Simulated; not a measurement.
**Ga2S3 (alpha (ferroelectric) quintuple layer): the G0W0 gap against the k mesh**

Aim: the G0W0 gap of Ga2S3 (alpha (ferroelectric) quintuple layer) on a series of meshes, at fixed bands and cutoff.

Method: G0W0 on PBE, plane waves, PAW; PAW set soft_1.

## (1) The structure

The cell holds 5 atoms: 3 S and 2 Ga. Its edges and angles: a = 3.646 Å, b = 3.646 Å, c = 35.100 Å, α = 90.0°, β = 90.0°, γ = 120.0°. Vacuum lies along c.

Coordinates:

```cif
data_structure
_symmetry_space_group_name_H-M 'P 1'
_symmetry_Int_Tables_number 1
_cell_length_a 3.6458
_cell_length_b 3.6458
_cell_length_c 35.1000
_cell_angle_alpha 90.000
_cell_angle_beta 90.000
_cell_angle_gamma 120.000
_cell_volume 404.04
loop_
_atom_site_label
_atom_site_type_symbol
_atom_site_fract_x
_atom_site_fract_y
_atom_site_fract_z
_atom_site_occupancy
S1 S 0.00000 0.00000 0.58478 1
Ga2 Ga 0.33333 0.66667 0.55482 1
S3 S 0.33333 0.66667 0.49167 1
Ga4 Ga 0.66667 0.33333 0.44761 1
S5 S 0.00000 0.00000 0.41522 1
```

The structure was relaxed with PBE. The runs that relaxed it are not among those shown. The Coulomb interaction is cut off across the vacuum.

## (2) The 3×3×1 mesh

Now the one-shot GW correction: screening in the RPA, then the self-energy of the levels asked for. This step takes PAW set soft_1 files.

The input, input.yaml:

```yaml
crystal:
  lattice:
    - [3.6458057, 0.0, 0.0]
    - [-1.82290285, 3.1573603534, 0.0]
    - [0.0, 0.0, 35.1]
  atoms:
    - { symbol: S, position: [0.0, 0.0, 0.5847783428] }
    - { symbol: Ga, position: [0.3333333333, 0.6666666667, 0.5548184617] }
    - { symbol: S, position: [0.3333333333, 0.6666666667, 0.4916661319] }
    - { symbol: Ga, position: [0.6666666667, 0.3333333333, 0.4476090537] }
    - { symbol: S, position: [0.0, 0.0, 0.4152216572] }
  periodic: [true, true, false]
kpoints:
  mp_grid: { grid: [3, 3, 1] }
hamiltonian:
  xc: pbe
  pseudopotentials: { kind: paw, paw: { folder: soft_1 } }
scf:
  occupations: { method: fixed }
gw:
  n_empty_bands: 223
  ecut_chi: 39.0
  qp_bands: [v2, c2]
  qp_kpoints: band_edges
  screening: { model: contour_deformation }
```

Started as:

```
dft run input.yaml --threads 4 --pin off --max-ram 17510MiB --backend cpu --events-out ev --progress --plain --runs-dir out
```

Numbers of over 12 decimals in the logs are rounded to 6 here.

The program printed:

```text
Engine: dft, aarch64-unknown-linux-gnu
Pseudopotentials: kind: paw
Pseudopotential: S, paw, valence charge 6, recommended cutoff 420 eV (normal), soft_1/S.paw
Pseudopotential: Ga, paw, valence charge 13, recommended cutoff 420 eV (normal), soft_1/Ga.paw
Functional definition: PBE
  parameter kappa = 0.804
  parameter beta = 0.066725
  exchange = pbe_x(kappa = kappa, mu = beta*pi^2/3)
  correlation = pbe_c(beta = beta)
Crystal: 5 atoms, lattice volume = 404.040 Å³
Basis set: ecut = 420 eV, 7797 PW (Γ)
Bands: 27, of which v1, the nominal top of the filled ones, is band 22 counted from 1 (21 counted from 0)
Symmetry: 6 space group operations
Space group: P3m1 (ITA 156), of the structure as read, at distance tolerance 7.4e-5 Å
k-points: 3 of 9 (time reversal used)
Non-local potential: S, projectors of the file, l = 0: 2, l = 1: 2, l = 2: 1
Non-local potential: Ga, projectors of the file, l = 0: 2, l = 1: 2, l = 2: 3, l = 3: 1
PAW form: soft (Blöchl's): semilocal exchange-correlation on the pseudo side does not see the compensation charge
PAW one-centre angular grid: S, 110 points (default); XC on 64 Gauss nodes
PAW one-centre angular grid: Ga, 590 points (default); XC on 64 Gauss nodes
Initial density: superposition of atomic densities (neutral atoms: chi_scale 0, normalization atom)
Initial wavefunctions: pseudopotential atomic-orbital guess
Functional: x = pbe(κ = 0.804, μ = 0.219515), c = pbe(β = 0.066725)
SCF iter   1: F=—  HF=-10275.734823 eV  |F-HF|=—  |Δ(HF+E_count)|=         —  Δρ=2.59e-2  dr2=3.71e0  ethr=3.10e-3  ⟨swp⟩=7.3  Hψ=442  notcnv=0  defer=9
preconditioner: auto → Resta (q_TF=auto, 1.885 Å⁻¹)  ε∞=1.9  [insulator: Δε(μ)=2.763 eV  Ē_g=13.249 eV  n_scr=20 (ndim 8)  ℏωp=12.3 eV  f_vac=0.721  ε∞_Penn≈1.9  vacuum switching on, ρ_ref=1.3e-2 e/Å³]
SCF iter   2: F=—  HF=-10274.987083 eV  |F-HF|=—  |Δ(HF+E_count)|=   7.48e-1  Δρ=1.31e-2  dr2=2.42e0  ethr=3.10e-3  ⟨swp⟩=5.3  Hψ=254  notcnv=0  defer=8
SCF iter   3: F=—  HF=-10275.049573 eV  |F-HF|=—  |Δ(HF+E_count)|=   6.25e-2  Δρ=9.82e-3  dr2=2.47e0  ethr=3.10e-3  ⟨swp⟩=4.3  Hψ=155  notcnv=0  defer=9
SCF iter   4: F=—  HF=-10274.786216 eV  |F-HF|=—  |Δ(HF+E_count)|=   2.63e-1  Δρ=4.47e-3  dr2=4.39e-2  ethr=3.10e-3  ⟨swp⟩=3.7  Hψ=126  notcnv=0  defer=9
SCF iter   5: F=—  HF=-10274.796721 eV  |F-HF|=—  |Δ(HF+E_count)|=   1.05e-2  Δρ=1.18e-3  dr2=1.66e-2  ethr=9.97e-5  ⟨swp⟩=4.3  Hψ=181  notcnv=0  defer=9
SCF iter   6: F=—  HF=-10274.795308 eV  |F-HF|=—  |Δ(HF+E_count)|=   1.41e-3  Δρ=3.51e-4  dr2=1.09e-3  ethr=3.77e-5  ⟨swp⟩=4.0  Hψ=164  notcnv=0  defer=9
SCF iter   7: F=—  HF=-10274.795187 eV  |F-HF|=—  |Δ(HF+E_count)|=   1.21e-4  Δρ=1.28e-4  dr2=1.48e-4  ethr=2.48e-6  ⟨swp⟩=3.0  Hψ=146  notcnv=0  defer=9
SCF iter   8: F=—  HF=-10274.795194 eV  |F-HF|=—  |Δ(HF+E_count)|=   6.66e-6  Δρ=6.26e-5  dr2=2.43e-5  ethr=3.36e-7  ⟨swp⟩=3.3  Hψ=161  notcnv=0  defer=9
SCF iter   9: F=—  HF=-10274.795205 eV  |F-HF|=—  |Δ(HF+E_count)|=   1.09e-5  Δρ=2.37e-5  dr2=2.12e-6  ethr=5.53e-8  ⟨swp⟩=2.7  Hψ=159  notcnv=0  defer=9
SCF iter  10: F=—  HF=-10274.795206 eV  |F-HF|=—  |Δ(HF+E_count)|=   1.89e-6  Δρ=7.96e-6  dr2=3.73e-7  ethr=4.81e-9  ⟨swp⟩=3.0  Hψ=187  notcnv=0  defer=9
SCF iter  11: F=-10274.795206 eV  HF=-10274.795207 eV  |F-HF|=3.31e-8  |Δ(HF+E_count)|=   1.29e-7  Δρ=2.24e-6  dr2=4.23e-8  ethr=2.27e-10  ⟨swp⟩=18.3  Hψ=539  notcnv=0
SCF 1 converged in 11 iterations: F = -10274.795206 eV  dr2 = 4.23e-8
[...]
NSCF: frozen V_eff on 3 k-points
G₀W₀ screening: q 1/3
[... further progress lines ...]
NSCF: frozen V_eff on 1 k-points
SCF converged after 11 iterations
Free energy (F): -10274.795206 eV
Harris-Foulkes:  -10274.795207 eV  (|F-HF|=3.31e-8)
Internal energy: -10274.795206 eV  (E = F + TS)
E sigma→0 (E₀):  -10274.795206 eV
Fermi energy:    -6.188319 eV
--- Per-component energies (eV) ---
  E_band       = -681.945955
  E_kinetic    = 539.840353
  E_local      = -98901.803945  (includes V_loc(G=0)·N_el)
  E_nonlocal   = -78.262529
  E_hartree    = 49485.332691
  E_xc         = -391.182577
  E_vxc        = -357.346710  (∫ρ·V_xc dr)
  E_paw        = -5815.514246  (= ΣΔE_a)
  E_vpaw       = -855.013755  (= ΣTr[D̂ρ^β])
  E_aug_tail   = -0.000423  (compensation charges beyond the density's cutoff)
  E_ewald      = 44886.795469
  E_smearing   = -0.000000  (= −TS)
  E_closure    = -0.000000  (closes the sum)
  Σ components = -10274.795206   (vs F -10274.795206, Δ=0.00e0)
--- Band table (eV) ---
  k-point 0: bands = [... 18 lower, -6.3843, -6.3843, -6.2424, -6.2424, -4.4086, -3.1650, -1.6006 (-1.6006°), -1.0892, ... 1 higher]
  k-point 1: bands = [... 18 lower, -7.9105, -7.8158, -6.8826, -6.1883, -3.9311, -3.3613, -2.2487, -0.6178, ... 1 higher]
  k-point 2: bands = [... 18 lower, -8.6939, -8.3761, -7.9020, -6.4033, -3.4864, -2.7597, -1.2997, -0.3192, ... 1 higher]
  ° read free of the cell's end (the report's vacuum.weakly_bound_levels)
--- G₀W₀: contour deformation, 6 samples at zero and on the imaginary axis and 1 off it, 9 q-points, 223 empty bands' worth ---
  eigenvalues of the whole cell's RPA ε∞ on this k-mesh (on a slab, of 1 + 4πα/V) = 1.2082, 3.6267, 3.6267; static W/v taken at q = 0 is 0.433087
  bands read: the sum over 245 bands ends inside a degenerate multiplet in 1 slot, whose members it reads at an even weight; the widest, k=0: bands 245 to 246 (counted from 1) at 1/2 each
  gw.qp_kpoints: band_edges: 3 of 3 stored k-points solved, in 1 pass; an edge of the gap read off the rows below is read off those points alone
    ik  band        ε_KS         Σx   Σc(E_QP)       V_xc       Z   E_QP_lin       E_QP  E_QP is
     0    21     -6.2424   -18.9575     2.7782   -15.9650  0.7335    -6.4579    -6.4567  root
     0    22     -6.2424   -18.9575     2.7782   -15.9650  0.7335    -6.4579    -6.4567  root
     0    23     -4.4086   -10.0059    -3.4805   -14.2986  0.7644    -3.5800    -3.5964  root
     0    24     -3.1650    -9.9933    -3.8032   -14.7410  0.7582    -2.1942    -2.2205  root
     1    21     -6.8826   -17.5175     2.6721   -14.6638  0.7151    -7.0653    -7.0642  root
     1    22     -6.1883   -18.8001     2.6815   -15.9255  0.7332    -6.3823    -6.3814  root
     1    23     -3.9311    -9.3091    -3.3857   -13.4808  0.7629    -3.1300    -3.1451  root
     1    24     -3.3613    -9.3486    -3.6745   -13.9134  0.7582    -2.4475    -2.4710  root
     2    21     -7.9020   -18.0104     2.6578   -15.1637  0.7040    -8.0881    -8.0909  root
     2    22     -6.4033   -17.8134     2.6792   -14.9366  0.7224    -6.6020    -6.6009  root
     2    23     -3.4864    -9.0000    -3.3223   -13.0060  0.7630    -2.7913    -2.8027  root
     2    24     -2.7597   -10.3432    -3.6156   -14.9361  0.7533    -1.7535    -1.7823  root
```

The job ended after 23 s (4 threads of Arm Neoverse V2, shared host; peak memory 1.7 GiB; 84 s of CPU time).

The column dr2 measures how far the density is from self-consistency, as an energy; F and HF (Harris–Foulkes) agree once it is small.

Numbers from this step:

```
bands summed                                 : 245
plane waves in the screening matrix          : 197
q-points in the mesh                         : 9
G0W0 gap on the mesh                         : 2.785 eV
k of the valence top                         : 0, 0.3333, 0
k of the conduction bottom                   : 0, 0, 0
starting gap on the mesh                     : 1.780 eV
Z at the valence top                         : 0.7332
Z at the conduction bottom                   : 0.7644
least direct G0W0 gap on the computed points : 2.860 eV
```

The gap on the mesh goes from 1.78 eV to 2.78 eV, a correction of +1.01 eV. Between the two edge states, bare exchange in place of the xc potential would open the gap by 7.17 eV, and correlation takes back 6.16 eV.

## (3) The 6×6×1 mesh

A second mesh at equal bands and cutoff isolates the sampling error.

Changes to input.yaml since step 2:

```diff
@@ -13,3 +13,3 @@
 kpoints:
-  mp_grid: { grid: [3, 3, 1] }
+  mp_grid: { grid: [6, 6, 1] }
 hamiltonian:
```

The program printed:

```text
[...]
Crystal: 5 atoms, lattice volume = 404.040 Å³
Basis set: ecut = 420 eV, 7797 PW (Γ)
Bands: 27, of which v1, the nominal top of the filled ones, is band 22 counted from 1 (21 counted from 0)
[... 1 set-up line as in the run before ...]
[...]
k-points: 7 of 36 (time reversal used)
[...]
SCF iter   1: F=—  HF=-10276.096191 eV  |F-HF|=—  |Δ(HF+E_count)|=         —  Δρ=2.50e-2  dr2=3.43e0  ethr=3.10e-3  ⟨swp⟩=7.6  Hψ=1009  notcnv=0  defer=21
[...]
SCF iter  11: F=-10275.242010 eV  HF=-10275.242010 eV  |F-HF|=1.47e-8  |Δ(HF+E_count)|=   3.15e-7  Δρ=2.53e-6  dr2=2.79e-8  ethr=2.27e-10  ⟨swp⟩=18.3  Hψ=1403  notcnv=0
SCF 1 converged in 11 iterations: F = -10275.242010 eV  dr2 = 2.79e-8
[...]
NSCF: frozen V_eff on 7 k-points
G₀W₀ screening: q 1/7
[... further progress lines ...]
SCF converged after 11 iterations
Free energy (F): -10275.242010 eV
[...]
0    21     -6.3179   -18.7194     2.3973   -15.9870  0.7484    -6.6555    -6.6530  root
     0    22     -6.3179   -18.7194     2.3973   -15.9870  0.7484    -6.6555    -6.6530  root
     0    23     -4.4748   -10.2274    -3.0636   -14.3196  0.7841    -3.4258    -3.4462  root
     0    24     -3.2068   -10.3623    -3.3149   -14.7603  0.7810    -2.0969    -2.1236  root
     1    21     -6.8270   -17.7457     2.5571   -14.7759  0.7356    -7.2443    -7.2396  root
     1    22     -6.1205   -18.6816     2.3184   -16.0609  0.7496    -6.4246    -6.4228  root
     1    23     -3.5699   -10.6201    -3.2521   -15.0360  0.7725    -2.3734    -2.4060  root
     1    24     -2.7255    -9.9722    -3.4453   -14.5237  0.7686    -1.5859    -1.6193  root
[...]
6    21     -7.9701   -18.1620     2.5603   -15.1752  0.7272    -8.4029    -8.3967  root
     6    22     -6.4650   -17.9201     2.5664   -14.9534  0.7345    -6.8694    -6.8652  root
     6    23     -3.5366    -8.9272    -3.1664   -13.0043  0.7757    -2.6083    -2.6259  root
     6    24     -2.8323   -10.2003    -3.5323   -14.9613  0.7648    -1.5579    -1.6036  root
[key lines of the parts left out:]
Fermi energy:    -6.120511 eV
```

Run time: 79 s. Hardware: 4 threads; peak memory 2.3 GiB.

This step gave:

```yaml
bands_summed: 245
plane_waves_in_the_screening_matrix: 197
q_points_in_the_mesh: 36
g0w0_gap_on_the_mesh: 2.977 eV
k_of_the_valence_top: 0, 0.1667, 0
k_of_the_conduction_bottom: 0, 0, 0
starting_gap_on_the_mesh: 1.646 eV
z_at_the_valence_top: 0.7496
z_at_the_conduction_bottom: 0.7841
least_direct_g0w0_gap_on_the_computed_points: 3.207 eV
```

Against the run with 3×3×1 mesh, 223 empty bands, screening to 39 eV, PAW set soft_1 files, the gap moves by +0.19 eV, while the start moved by −0.13 eV. A band edge is found at another k point on this mesh.

## (4) The 9×9×1 mesh

Changes to input.yaml since step 3:

```diff
@@ -13,3 +13,3 @@
 kpoints:
-  mp_grid: { grid: [6, 6, 1] }
+  mp_grid: { grid: [9, 9, 1] }
 hamiltonian:
```

The program printed:

```text
[...]
Crystal: 5 atoms, lattice volume = 404.040 Å³
Basis set: ecut = 420 eV, 7797 PW (Γ)
Bands: 27, of which v1, the nominal top of the filled ones, is band 22 counted from 1 (21 counted from 0)
[... 1 set-up line as in the run before ...]
[...]
k-points: 12 of 81 (time reversal used)
[...]
1    24     -2.7657   -10.6727    -3.3363   -15.1665  0.7733    -1.5748    -1.6082  root
[...]
11    21     -7.9732   -18.1748     2.5497   -15.1759  0.7296    -8.4291    -8.4224  root
    11    22     -6.4679   -17.9276     2.5537   -14.9543  0.7365    -6.8920    -6.8876  root
    11    23     -3.5388    -8.9223    -3.1469   -13.0048  0.7782    -2.5859    -2.6032  root
    11    24     -2.8350   -10.1866    -3.5194   -14.9621  0.7668    -1.5328    -1.5789  root
[key lines of the parts left out:]
SCF converged after 11 iterations
Free energy (F): -10275.249717 eV
Fermi energy:    -6.142354 eV
```

Run time: 4.2 min. Hardware: 4 threads; peak memory 2.3 GiB.

Numbers from this step:

* bands summed: 245
* plane waves in the screening matrix: 197
* G0W0 gap on the mesh: 3.025 eV
* k of the valence top: 0, 0.1111, 0
* k of the conduction bottom: 0, 0, 0
* starting gap on the mesh: 1.665 eV
* least direct G0W0 gap on the computed points: 3.240 eV

Against the run with 6×6×1 mesh, 223 empty bands, screening to 39 eV, PAW set soft_1 files, the gap moves by +0.05 eV. A band edge is found at another k point on this mesh.

## (5) The meshes together

Times are wall times on 4 threads of Arm Neoverse V2, shared host, good to a factor of about two.

| mesh | points | irreducible | start (eV) | G0W0 (eV) | shift (eV) | mean of 1 + 4πα/V (set by the cell height) | time |
| --- | --- | --- | --- | --- | --- | --- | --- |
| 3×3×1 | 9 | 3 | 1.780 | 2.785 | +1.005 | 2.82 | 23 s |
| 6×6×1 | 36 | 7 | 1.646 | 2.977 | +1.331 | 2.16 | 79 s |
| 9×9×1 | 81 | 12 | 1.665 | 3.025 | +1.359 | 2.10 | 4.2 min |

## (6) Results

| Property | Result |
| --- | --- |
| 3×3×1 | 2.785 eV (shift +1.005) |
| 6×6×1 | 2.977 eV (shift +1.331) |
| 9×9×1 | 3.025 eV (shift +1.359) |
| settings | PBE start, 223 empty bands, 39 eV |

What this shows: The shift is +1.01 eV on 3×3×1 and +1.36 eV on 9×9×1. On 9×9×1 the edges lie at (0.000, 0.111, 0.000) and Γ, on 6×6×1 at (0.000, 0.167, 0.000) and Γ, so these two shifts belong to different pairs of states. The mean of 1 + 4πα/V (set by the cell height) ranges from 2.10 to 2.82 and ends at 2.10; the coarsest mesh overstates it. The starting gap changes too, by 0.13 eV, since the meshes hold different points and converge the density differently. From 9 to 81 points the time grows 11-fold. Bands and cutoff are modest here, so the values stand off the basis limit. Mesh or cutoff lie under what a gap needs, so these runs test behaviour and cost; their gaps are not to be quoted. The mesh in the plane is coarse for a sheet; gap and any exciton binding can still move on denser ones. The many-body steps are scalar-relativistic: spin-orbit coupling is not in them.

[Paths, hosts, dates, memory and timing lines, banners, echoed tables and standing remarks are left out of the program output.]

[Logs are printed without paths, hosts, clocks, repeated set-up lines and the standing remarks that a program may print on its own settings, such as how far it seeks lower states.]

[Runs of the session that timed out or met a known fault of the program may be left out.]

[Cells called generated may have been cut or substituted from an entry of the Crystallography Open Database or the Materials Project.]

[Hosts, paths, dates, database ids (printed as entryN), source tags and the programs' standing remarks are cut or masked in the printed files.]
